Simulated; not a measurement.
## Tl2S (model cell, started as cuprite), mode at Γ of 147.2i cm⁻¹, pattern of space group no. 39: energy from the parent against largest atomic shift, fitted and tested on a withheld row

System: Tl2S (model cell, started as cuprite), mode at Γ of 147.2i cm⁻¹, pattern of space group no. 39, 2 S and 4 Tl in the cell. Cell as run: a = 6.637, b = 6.637, c = 6.637 Å, angles 90.0, 90.0, 90.0°, 6 atoms. From the study “Tl2S (model cell, started as cuprite): following an unstable mode”.

Method: DFT PBEsol, scalar-relativistic, plane waves, PAW. Settings shared by all rows: cutoff 420 eV, Methfessel-Paxton occupations, smearing width 0.2 eV. Each path keeps the symmetry of its pattern, so a lower phase may lie along a pattern not tried. Spin-orbit coupling is left out, which can matter for the heavy elements here. The starting cell was built on a prototype and not taken from a measurement, so the phase need not exist.

Computed values, one withheld:

```csv
largest atomic shift (Å),energy from the parent (meV/atom)
0,0.00
0.04,-0.76
0.08,-2.86
0.14,-7.67
0.22,-15.28
0.32,-23.58
0.45,?
0.6,-3.50
```

Q: Fit the rows given and predict the energy from the parent at largest atomic shift = 0.45 Å.

**Law.** Measured from the parent, where it is zero, the energy is expanded in even powers of the amplitude, as for a mode whose two signs are alike. In symbols, E = c2 u² + c4 u⁴ + c6 u⁶, with energy from the parent in meV/atom.

**Fit.** Least squares on 6 rows gives c2 = -416.978, c4 = 2106.22 and c6 = -2708.24.

```csv
largest atomic shift (Å),computed,fit,computed − fit
0.04,-0.76,-0.662,-0.098
0.08,-2.86,-2.583,-0.277
0.14,-7.67,-7.384,-0.286
0.22,-15.28,-15.555,0.275
0.32,-23.58,-23.521,-0.059
0.6,-3.50,-3.502,0.002
```

The quadratic term is negative, so the parent is unstable along this mode; the fit's minimum lies at u = 0.365 Å, 24.6 meV/atom down.

**Prediction.** At largest atomic shift = 0.45 Å the law predicts -20.558 meV/atom. The computed value is -26.54 meV/atom, 5.982 below the prediction (29.1 % of it). The row lies between fitted rows, so this is an interpolation. The miss is 29 times the rms residual of the fit, 0.203.

So the prediction fails: the law follows the fitted rows but not this one.

Measured cost of this study's runs, whether or not they are used above (PBEsol, Tl2S, 6 atoms, cutoff 420 eV), all on 8 threads of Arm Neoverse N1, shared host:

| run | k-mesh | q-mesh | runs | wall time |
| --- | --- | --- | --- | --- |
| SCF | 4×4×4 | – | 1 | 1.8 s |
| cell relaxation | 6×6×6 | – | 6 | 6.6 s to 2.2 min each |
| SCF | 6×6×6 | – | 26 | 2.9 to 13 s each |
| DFPT phonons | 6×6×6 | – | 2 | 57 s to 2.8 min each |
| DFPT phonons | 6×6×6 | 2×2×2 | 1 | 4.4 min |
| cell relaxation | 6×6×8 | – | 1 | 35 s |
| DFPT phonons | 6×6×8 | – | 1 | 99 s |

[Logs are printed without paths, hosts, clocks, repeated set-up lines and the standing remarks that a program may print on its own settings, such as how far it seeks lower states.]

[Hosts, paths, dates, database ids (printed as entryN), source tags and the programs' standing remarks are cut or masked in the printed files.]
